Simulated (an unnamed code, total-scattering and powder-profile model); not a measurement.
## What does this PDF say?

The sample is crystalline VFeGe2. Simulated PDF in the usual small-box form: Gaussian pair peaks weighted by bi bj/⟨b⟩² (atomic numbers for X-rays), the baseline −4πρ₀r, resolution damping and a Fourier cut at Qmax. Settings: neutron weights, Uiso Ge 0.0103, Fe 0.0105, V 0.0114 Å², Qmax 35 Å⁻¹, Qdamp 0.01 Å⁻¹, Qbroad 0.017 Å⁻¹, δ₂ 0 Å², r up to 10.0 Å.

```text
 0.90  -0.79   1.00  -0.88   1.10  -0.97   1.20  -1.06
 1.30  -1.14   1.40  -1.23   1.50  -1.32   1.60  -1.41
 1.70  -1.50   1.80  -1.58   1.90  -1.67   2.00  -1.74
 2.10  -1.67   2.20  -1.00   2.30   0.99   2.40   4.05
 2.50   5.79   2.60   4.25   2.70   0.96   2.80  -1.44
 2.90  -2.31   3.00  -2.14   3.10  -1.21   3.20  -0.15
 3.30   0.19   3.40   0.21   3.50   0.83   3.60   1.21
 3.70   0.14   3.80  -1.67   3.90  -2.84   4.00  -2.97
 4.10  -1.98   4.20   0.16   4.30   2.34   4.40   2.47
 4.50   0.35   4.60  -1.62   4.70  -1.53   4.80   0.19
 4.90   2.22   5.00   3.70   5.10   3.46   5.20   0.94
 5.30  -1.94   5.40  -2.77   5.50  -0.74   5.60   2.70
 5.70   4.12   5.80   2.10   5.90  -0.74   6.00  -2.28
 6.10  -3.05   6.20  -3.57   6.30  -3.66   6.40  -3.31
 6.50  -2.09   6.60   0.10   6.70   1.51   6.80   0.69
 6.90  -0.51   7.00   0.63   7.10   3.75   7.20   5.82
 7.30   4.46   7.40   1.07   7.50  -1.19   7.60  -1.64
 7.70  -1.61   7.80  -1.29   7.90  -0.21   8.00   1.04
 8.10   1.20   8.20  -0.23   8.30  -2.11   8.40  -3.40
 8.50  -4.33   8.60  -4.68   8.70  -3.63   8.80  -1.64
 8.90   0.15   9.00   2.25   9.10   5.01   9.20   5.98
 9.30   4.18   9.40   2.23   9.50   1.39   9.60   0.36
 9.70  -1.42   9.80  -3.02   9.90  -3.30  10.00  -1.43
```
(pairs of r in Å and G in Å⁻²)

Q: Which pairs make the first peaks, at what distances and how many?

| maximum (Å) | G (Å⁻²) | heaviest pairs near it |
| --- | --- | --- |
| 2.50 | 5.8 | Ge–Fe 2.474 Å, 2 per Ge on average; Fe–Fe 2.547 Å, 4 per Fe on average; Ge–Ge 2.547 Å, 2 per Ge on average |
| 3.58 | 1.2 | Ge–Ge 3.602 Å, 4 per Ge on average; Fe–Fe 3.602 Å, 4 per Fe on average |

Weights bi bj/⟨b⟩² an atom pair: Ge–Ge 1.66, Ge–Fe 1.91, Ge–V -0.08, Fe–Fe 2.21, Fe–V -0.09, V–V 0.00.

Pairs of V with the other elements have negative weight and lower G where they fall. Further pairs under 3.3 Å, not among the heaviest above: Ge–V 2.655 Å, 4 per Ge; Fe–V 3.042 Å, 4 per Fe; Ge–Ge 3.249 Å, 4 per Ge.

Some elements scatter nearly alike (Ge and Fe), so their split among the neighbours comes from the model, not from G(r).

Below the shortest distance G follows −4πρ₀r with ρ₀ = 0.0701 Å⁻³, a slope of -0.880 Å⁻³. The cut at Qmax adds ripples of period 2π/Qmax = 0.18 Å.

The structure:

Space group P4/nmm (no. 129, origin choice 1), a = 3.6025 Å, c = 8.7990 Å.

| site | atom | x | y | z |
| --- | --- | --- | --- | --- |
| 2b | Ge | 0 | 0 | 1/2 |
| 2c | Ge | 1/2 | 0 | 0.8073 |
| 2a | Fe | 1/2 | 1/2 | 0 |
| 2c | V | 0 | 1/2 | 0.7214 |

The structure is made up (other elements in a known structure type) and was relaxed with DFT (PBE) in that symmetry; it need not be stable.

The run (unnamed code, cell relaxation, PBE, spin-polarised, VFeGe2, 8 atoms, k-mesh 7×7×3, cutoff 420 eV) took 42 s on 4 threads of AMD EPYC 9R14 (Zen 4), shared host.

[Logs are printed without paths, hosts, clocks, repeated set-up lines and the standing remarks that a program may print on its own settings, such as how far it seeks lower states.]

[A formula made up here can match a known compound.]
